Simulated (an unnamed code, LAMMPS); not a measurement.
# Relaxing amorphous 29Ga2O3-71GeO2 (mol %) (86 atoms), part 2 of 3

Wanted: the relaxed structure of amorphous 29Ga2O3-71GeO2 (mol %) (86 atoms) and its electronic structure.

unnamed code; Kohn-Sham DFT, PBE, PAW (set soft_2), plane waves.

The cell: 14 Ga, 17 Ge and 55 O. The quench rate of 100 K/ps far exceeds what a furnace or splat quench reaches. The starting topology of bonds comes from the classical model. Only the Γ point is sampled, in a cell whose shortest periodic width is 11 Å.

So far. Step 3 (Single point at the start): Neighbours are counted within 2.27 Å (O-Ge), 2.50 Å (O-Ga).

### 4. Relaxation

With the cell held, the atoms are moved downhill towards a nearby minimum.

input.yaml

```yaml
crystal:
  lattice:
    - [10.75796, 0.0, 0.0]
    - [0.0, 10.75796, 0.0]
    - [0.0, 0.0, 10.75796]
  atoms:
    [... the 86 atom lines of step 3 ...]
kpoints:
  mp_grid: { grid: [1, 1, 1] }
hamiltonian:
  xc: pbe
scf:
  occupations: { method: fixed }
output:
  forces: true
relax:
  f_tol: 0.03
  max_steps: 200
```

Launch:

```console
dft run input.yaml --threads 4 --pin off --max-ram 8192MiB --backend cpu --events-out ev --progress --plain --runs-dir out
```

Numbers of over 12 decimals in the logs are rounded to 6 here.

The log of the run:

```text
[...]
Crystal: 86 atoms, lattice volume = 1245.059 Å³
Basis set: ecut = 420 eV, 24303 PW (Γ), exchange–correlation on 144×144×144 points (8 copies of the dense FFT grid, shifted against one another)
Bands: 461, of which v1, the nominal top of the filled ones, is band 375 counted from 1 (374 counted from 0)
Symmetry: 1 space group operations
[...]
k-points: 1
[...]
SCF iter   1: F=—  HF=-157175.757622 eV  |F-HF|=—  |Δ(HF+E_count)|=         —  Δρ=2.89e-3  dr2=1.09e-1  ethr=1.77e-3  ⟨swp⟩=5.0  Hψ=1442  notcnv=0  defer=84
[...]
SCF iter   6: F=-157175.757896 eV  HF=-157175.757896 eV  |F-HF|=6.80e-7  |Δ(HF+E_count)|=   7.96e-8  Δρ=3.71e-5  dr2=1.84e-5  ethr=3.00e-9  ⟨swp⟩=3.0  Hψ=1491  notcnv=0
SCF 1 converged in 6 iterations: F = -157175.757896 eV  dr2 = 1.84e-5
[...]
relax step   1: F+E_penalty+E_count = -157175.75789631 eV  Δ(F+E_penalty+E_count) = +0.000e0 eV  max|allowed force component| = 2.767e0 eV/Å  Δτ_max = 0.0000 Å  (6 SCF iters, dr2 threshold 2.25e-5 eV, accepted)
[...]
relax step   2: F+E_penalty+E_count = -157179.06328323 eV  Δ(F+E_penalty+E_count) = -3.305e0 eV  max|allowed force component| = 1.132e0 eV/Å  Δτ_max = 0.1387 Å  (7 SCF iters, dr2 threshold 1.00e-4 eV, accepted)
[...]
relax step   3: F+E_penalty+E_count = -157180.60830783 eV  Δ(F+E_penalty+E_count) = -1.545e0 eV  max|allowed force component| = 6.383e-1 eV/Å  Δτ_max = 0.1585 Å  (7 SCF iters, dr2 threshold 8.00e-5 eV, accepted)
relax step   4: F+E_penalty+E_count = -157181.35225630 eV  Δ(F+E_penalty+E_count) = -7.439e-1 eV  max|allowed force component| = 4.335e-1 eV/Å  Δτ_max = 0.2000 Å  (8 SCF iters, dr2 threshold 6.81e-5 eV, accepted)
relax step   5: F+E_penalty+E_count = -157181.64753688 eV  Δ(F+E_penalty+E_count) = -2.953e-1 eV  max|allowed force component| = 3.818e-1 eV/Å  Δτ_max = 0.1951 Å  (8 SCF iters, dr2 threshold 5.98e-5 eV, accepted)
relax step   6: F+E_penalty+E_count = -157181.83293049 eV  Δ(F+E_penalty+E_count) = -1.854e-1 eV  max|allowed force component| = 2.135e-1 eV/Å  Δτ_max = 0.2000 Å  (7 SCF iters, dr2 threshold 6.72e-5 eV, accepted)
relax step   7: F+E_penalty+E_count = -157181.91455477 eV  Δ(F+E_penalty+E_count) = -8.162e-2 eV  max|allowed force component| = 1.944e-1 eV/Å  Δτ_max = 0.2000 Å  (7 SCF iters, dr2 threshold 1.42e-5 eV, accepted)
relax step   8: F+E_penalty+E_count = -157181.98770878 eV  Δ(F+E_penalty+E_count) = -7.315e-2 eV  max|allowed force component| = 1.635e-1 eV/Å  Δτ_max = 0.1949 Å  (7 SCF iters, dr2 threshold 1.18e-5 eV, accepted)
relax step   9: F+E_penalty+E_count = -157182.04770928 eV  Δ(F+E_penalty+E_count) = -6.000e-2 eV  max|allowed force component| = 1.937e-1 eV/Å  Δτ_max = 0.1954 Å  (7 SCF iters, dr2 threshold 1.89e-5 eV, accepted)
relax step  10: F+E_penalty+E_count = -157182.09329774 eV  Δ(F+E_penalty+E_count) = -4.559e-2 eV  max|allowed force component| = 4.443e-1 eV/Å  Δτ_max = 0.1973 Å  (7 SCF iters, dr2 threshold 2.65e-5 eV, accepted)
relax step  11: F+E_penalty+E_count = -157182.09392455 eV  Δ(F+E_penalty+E_count) = -6.268e-4 eV  max|allowed force component| = 2.403e-1 eV/Å  Δτ_max = 0.2000 Å  (7 SCF iters, dr2 threshold 1.00e-4 eV, accepted)
relax step  12: F+E_penalty+E_count = -157182.13915441 eV  Δ(F+E_penalty+E_count) = -4.523e-2 eV  max|allowed force component| = 1.436e-1 eV/Å  Δτ_max = 0.0670 Å  (6 SCF iters, dr2 threshold 1.69e-5 eV, accepted)
relax step  13: F+E_penalty+E_count = -157182.15180567 eV  Δ(F+E_penalty+E_count) = -1.265e-2 eV  max|allowed force component| = 1.430e-1 eV/Å  Δτ_max = 0.1814 Å  (8 SCF iters, dr2 threshold 6.03e-6 eV, accepted)
relax step  14: F+E_penalty+E_count = -157182.16084734 eV  Δ(F+E_penalty+E_count) = -9.042e-3 eV  max|allowed force component| = 1.108e-1 eV/Å  Δτ_max = 0.0477 Å  (6 SCF iters, dr2 threshold 7.31e-6 eV, accepted)
relax step  15: F+E_penalty+E_count = -157182.16631092 eV  Δ(F+E_penalty+E_count) = -5.464e-3 eV  max|allowed force component| = 8.204e-2 eV/Å  Δτ_max = 0.0265 Å  (6 SCF iters, dr2 threshold 7.38e-6 eV, accepted)
relax step  16: F+E_penalty+E_count = -157182.17248271 eV  Δ(F+E_penalty+E_count) = -6.172e-3 eV  max|allowed force component| = 1.290e-1 eV/Å  Δτ_max = 0.1796 Å  (8 SCF iters, dr2 threshold 3.69e-6 eV, accepted)
relax step  17: F+E_penalty+E_count = -157182.18026127 eV  Δ(F+E_penalty+E_count) = -7.779e-3 eV  max|allowed force component| = 7.025e-2 eV/Å  Δτ_max = 0.0528 Å  (6 SCF iters, dr2 threshold 9.12e-6 eV, accepted)
relax step  18: F+E_penalty+E_count = -157182.18110804 eV  Δ(F+E_penalty+E_count) = -8.468e-4 eV  max|allowed force component| = 8.483e-2 eV/Å  Δτ_max = 0.1092 Å  (8 SCF iters, dr2 threshold 1.46e-6 eV, accepted)
relax step  19: F+E_penalty+E_count = -157182.15731814 eV  Δ(F+E_penalty+E_count) = +2.379e-2 eV  max|allowed force component| = 4.956e-1 eV/Å  Δτ_max = 0.2000 Å  (9 SCF iters, dr2 threshold 2.13e-6 eV, rejected (line search))
relax step  20: F+E_penalty+E_count = -157182.19810222 eV  Δ(F+E_penalty+E_count) = -1.699e-2 eV  max|allowed force component| = 1.546e-1 eV/Å  Δτ_max = 0.0978 Å  (10 SCF iters, accepted)
relax step  21: F+E_penalty+E_count = -157182.22878854 eV  Δ(F+E_penalty+E_count) = -3.069e-2 eV  max|allowed force component| = 2.891e-1 eV/Å  Δτ_max = 0.0972 Å  (6 SCF iters, dr2 threshold 2.39e-5 eV, accepted)
relax step  22: F+E_penalty+E_count = -157182.29385389 eV  Δ(F+E_penalty+E_count) = -6.507e-2 eV  max|allowed force component| = 2.985e-1 eV/Å  Δτ_max = 0.1458 Å  (6 SCF iters, dr2 threshold 8.36e-5 eV, accepted)
relax step  23: F+E_penalty+E_count = -157182.35115479 eV  Δ(F+E_penalty+E_count) = -5.730e-2 eV  max|allowed force component| = 6.669e-1 eV/Å  Δτ_max = 0.1949 Å  (7 SCF iters, dr2 threshold 8.91e-5 eV, accepted)
relax step  24: F+E_penalty+E_count = -157182.36746411 eV  Δ(F+E_penalty+E_count) = -1.631e-2 eV  max|allowed force component| = 3.073e-1 eV/Å  Δτ_max = 0.2000 Å  (8 SCF iters, dr2 threshold 1.00e-4 eV, accepted)
relax step  25: F+E_penalty+E_count = -157182.38166643 eV  Δ(F+E_penalty+E_count) = -1.420e-2 eV  max|allowed force component| = 2.195e-1 eV/Å  Δτ_max = 0.2000 Å  (7 SCF iters, dr2 threshold 2.00e-5 eV, accepted)
relax step  26: F+E_penalty+E_count = -157182.42139701 eV  Δ(F+E_penalty+E_count) = -3.973e-2 eV  max|allowed force component| = 8.169e-2 eV/Å  Δτ_max = 0.1006 Å  (7 SCF iters, dr2 threshold 1.02e-5 eV, accepted)
relax step  27: F+E_penalty+E_count = -157182.42690689 eV  Δ(F+E_penalty+E_count) = -5.510e-3 eV  max|allowed force component| = 1.184e-1 eV/Å  Δτ_max = 0.0878 Å  (8 SCF iters, dr2 threshold 9.24e-7 eV, accepted)
relax step  28: F+E_penalty+E_count = -157182.43189508 eV  Δ(F+E_penalty+E_count) = -4.988e-3 eV  max|allowed force component| = 4.077e-2 eV/Å  Δτ_max = 0.0733 Å  (7 SCF iters, dr2 threshold 1.94e-6 eV, accepted)
[...]
relax step  29: F+E_penalty+E_count = -157182.43333603 eV  Δ(F+E_penalty+E_count) = -1.441e-3 eV  max|allowed force component| = 1.170e-2 eV/Å  Δτ_max = 0.0243 Å  (8 SCF iters, accepted)
SCF converged after 8 iterations
Free energy (F): -157182.433336 eV
[...]
Internal energy: -157182.433336 eV  (E = F + TS)
E sigma→0 (E₀):  -157182.433336 eV
Fermi energy:    3.988850 eV
[...]
--- Forces (eV/Å), atoms counted from 1 ---
  atom   1  Ga     0.00154773    -0.00193654    -0.00365818
  atom   2  Ga     0.00207409    -0.00195695     0.00098620
  atom   3  Ga     0.00238826    -0.00057727     0.00156953
  atom   4  Ga     0.00174009     0.00239940    -0.00208709
  atom   5  Ga    -0.00078940    -0.00178627     0.00510430
  atom   6  Ga     0.00449367     0.00000949    -0.00003892
  atom   7  Ga    -0.00201986    -0.00217244    -0.00133084
  atom   8  Ga     0.00012314    -0.00141970    -0.00266857
  atom   9  Ga     0.00574818    -0.00143440     0.00416839
  atom  10  Ga     0.00147875     0.00028709    -0.00198832
  atom  11  Ga     0.00551829     0.00277163     0.00705489
  atom  12  Ga    -0.00732944    -0.00600094     0.00759469
  atom  13  Ga    -0.00180350    -0.00093261    -0.00184729
  atom  14  Ga    -0.00126188     0.00485385    -0.00390624
[...]
atom  85  O      0.00416433     0.00441569     0.00592855
  atom  86  O     -0.00021849    -0.00256151     0.00284703
  max |Σ_I F_I| component: 9.06e-5 eV/Å
--- Relaxed structure (29 steps of the walk, 28 accepted, 0 SCFs on fresh bases) ---
  F+E_penalty+E_count = -157182.43333603 eV   max|allowed force component| = 1.170e-2 eV/Å
  atoms:
    - { symbol: Ga, position: [0.636997, 0.517612, 0.995900] }
    - { symbol: Ga, position: [0.314146, 0.867563, 0.533307] }
    - { symbol: Ga, position: [0.654426, 0.257863, 0.453707] }
    - { symbol: Ga, position: [0.361125, 0.441142, 0.063673] }
[...]
- { symbol: O, position: [0.876881, 0.898544, 0.541742] }
```

Run time: 5.2 min. Hardware: 4 threads of Arm Neoverse V2, shared host; peak memory 1.7 GiB; 20 min of CPU time.

Relaxation path (22 of 29):

```tsv
step	energy less that of the first step (eV)	largest force component (eV/Å)
1	0.0000	2.7667
2	-3.3054	1.1315
4	-5.5944	0.4335
5	-5.8896	0.3818
6	-6.0750	0.2135
8	-6.2298	0.1635
9	-6.2898	0.1937
10	-6.3354	0.4443
12	-6.3813	0.1436
13	-6.3939	0.1430
14	-6.4030	0.1108
16	-6.4146	0.1290
17	-6.4224	0.0702
18	-6.4232	0.0848
20	-6.4402	0.1546
21	-6.4709	0.2891
22	-6.5360	0.2985
24	-6.6096	0.3073
25	-6.6238	0.2195
26	-6.6635	0.0817
28	-6.6740	0.0408
29	-6.6754	0.0117
```

Relaxation step 19 was tried and not accepted.

The atoms that moved most (Å):

```tsv
atom	dx	dy	dz	length
O64	-0.655	-0.821	0.083	1.053
Ga14	0.419	-0.244	0.902	1.024
Ga9	0.482	-0.535	-0.687	0.995
O35	-0.327	0.334	-0.524	0.702
O60	-0.537	0.266	0.153	0.618
O80	-0.025	0.200	-0.570	0.604
O45	-0.514	0.274	0.031	0.583
Ga7	0.196	0.101	-0.537	0.580
```

The relaxation changed the energy by -77.6 meV/atom, and atoms moved by 0.39 Å r.m.s., 1.1 Å at most.

### 5. Distances and neighbours after relaxation

Bonds before and after, by the cutoffs listed below:

```tsv
pair	bonds before	bonds after	mean before (Å)	mean after (Å)	spread before (Å)	spread after (Å)
O-Ge	71	70	1.771	1.808	0.070	0.063
O-Ga	69	66	2.035	1.970	0.128	0.095
```

Density 4.12 g/cm³, 14.48 Å³ an atom.

Pair distribution functions g(r), in bins of 0.2 Å:

```tsv
r (Å)	total	O-O	O-Ge	O-Ga	Ge-Ge	Ge-Ga	Ga-Ga
1.70	1.68	0.00	6.60	0.00	0.00	0.00	0.00
1.90	2.81	0.00	4.50	8.02	0.00	0.00	0.00
2.10	0.66	0.00	0.25	2.87	0.00	0.00	0.00
2.30	0.05	0.00	0.10	0.12	0.00	0.00	0.00
2.50	0.34	0.73	0.00	0.19	0.00	0.00	0.00
2.70	0.70	1.72	0.00	0.00	0.00	0.00	0.00
2.90	1.48	3.22	0.13	0.23	0.00	0.75	1.18
3.10	1.23	1.94	0.22	0.33	1.05	2.41	4.20
3.30	1.08	1.08	0.35	0.66	3.79	2.46	4.25
3.50	1.20	0.98	1.04	1.15	1.96	2.21	2.96
3.70	0.80	0.48	1.20	1.03	0.00	0.92	1.09
3.90	0.92	0.78	1.29	1.17	0.46	0.00	0.35
4.10	0.92	0.45	1.63	1.19	0.83	0.62	0.00
4.30	1.02	0.68	1.44	1.46	0.75	0.67	0.00
4.50	1.23	0.92	1.54	1.49	1.21	0.82	1.98
4.70	1.00	0.69	1.09	1.55	1.37	0.75	0.69
4.90	0.98	0.95	0.73	1.34	1.42	0.87	0.62
5.10	0.97	1.21	0.82	0.65	1.31	0.96	0.77
5.30	0.97	1.35	0.70	0.60	0.61	0.88	1.44
```

Bonds by pair of elements; cutoffs follow the first minimum of g(r), held within bounds set by covalent radii, and pairs that aren't listed don't count as bonded:

```tsv
pair A-B	cutoff (Å)	bonds	mean length (Å)	spread (Å)	shortest (Å)	B about A	A about B
O-Ge	2.23	70	1.81	0.063	1.73	1.27	4.12
O-Ga	2.43	66	1.97	0.095	1.83	1.2	4.71
```

How many atoms have how many bonded neighbours:

```tsv
element	mean	2	3	4	5	6
Ga	4.71	0	0	6	6	2
Ge	4.12	0	0	15	2	0
O	2.47	30	24	1	0	0
```

Bond angles, per cent of each kind in bins of 5°:

```tsv
angle (°)	O-Ga-O	O-Ge-O	Ga-O-Ge	Ga-O-Ga	Ge-O-Ge
70–75	1.6	0.0	0.0	0.0	0.0
75–80	10.3	0.9	0.0	0.0	0.0
80–85	11.1	3.6	0.0	0.0	0.0
85–90	7.1	3.6	2.0	0.0	0.0
90–95	7.9	2.7	4.0	8.1	0.0
95–100	7.9	10.9	8.0	16.2	0.0
100–105	14.3	11.8	4.0	18.9	0.0
105–110	7.9	22.7	6.0	8.1	0.0
110–115	7.1	19.1	12.0	18.9	4.8
115–120	2.4	11.8	6.0	5.4	9.5
120–125	2.4	4.5	20.0	2.7	0.0
125–130	0.0	2.7	6.0	8.1	14.3
130–135	3.2	3.6	8.0	8.1	9.5
135–140	1.6	0.0	2.0	5.4	33.3
140–145	2.4	0.0	10.0	0.0	14.3
145–150	0.8	0.0	6.0	0.0	0.0
150–155	4.8	0.0	2.0	0.0	14.3
155–160	1.6	0.0	4.0	0.0	0.0
160–165	1.6	0.0	0.0	0.0	0.0
165–170	2.4	0.0	0.0	0.0	0.0
170–175	0.8	0.9	0.0	0.0	0.0
175–180	0.8	0.9	0.0	0.0	0.0
```

Bond angles (no mean is given where the spread exceeds 20°):

```tsv
angle	count	mean (°)	spread (°)
O-Ga-O	126	-	-
O-Ge-O	110	109	14.3
Ga-O-Ge	50	122	17.5
Ga-O-Ga	37	111	13.2
Ge-O-Ge	21	135	10.6
```

Oxygen atoms by the number of network formers (Si, P, Ge, B, Al, As, Ga) bound to them:

```tsv
network formers bound to O	O atoms	per cent
0	0	0
1	0	0
2	30	54.5
3	24	43.6
4	1	1.8
```

Network units: each former by its oxygen neighbours and how many of them bridge to another former:

```tsv
former	O neighbours	bridging O	atoms
Ge	4	4	15
Ge	5	5	2
Ga	4	4	6
Ga	5	5	6
Ga	6	6	2
```

Bond length by coordination (bonds to H left out):

```tsv
element	coordination	atoms	mean bond length (Å)
Ga	4	6	1.91
Ga	5	6	1.98
Ga	6	2	2.05
Ge	4	15	1.80
Ge	5	2	1.88
O	2	30	1.80
O	3	24	1.95
O	4	1	2.03
```

Rings of the network by King's shortest-path rule, up to 12 atoms, one path for each pair of neighbours; H, halogens, alkali and alkaline-earth atoms are left out, and the last column divides by all other atoms, bonded or not:

```tsv
ring size (atoms)	rings	per network atom
4	13	0.151
6	24	0.279
8	47	0.547
10	32	0.372
12	9	0.105
```

Counting bonds as in the table, 43 % of Ga atoms have 4 and as many 5, 88 % of Ge atoms have 4 and 55 % of O atoms have 2 bonded neighbours. 54 % of the oxygens bridge two formers (Ge and Ga) and 0 % are non-bridging; 44 % join three; 2 % join four. The commonest Ge unit has 4 oxygens, 4 of them shared with other formers (15 of 17 atoms). Rings of 8 atoms are the most common (38 % of those counted); sizes run from 4 to 12, where the search stops.

(Part 2 of 3 ends here.)

[Logs are printed without paths, hosts, clocks, repeated set-up lines and the standing remarks that a program may print on its own settings, such as how far it seeks lower states.]

[Hosts, paths, dates, database ids (printed as entryN), source tags and the programs' standing remarks are cut or masked in the printed files.]
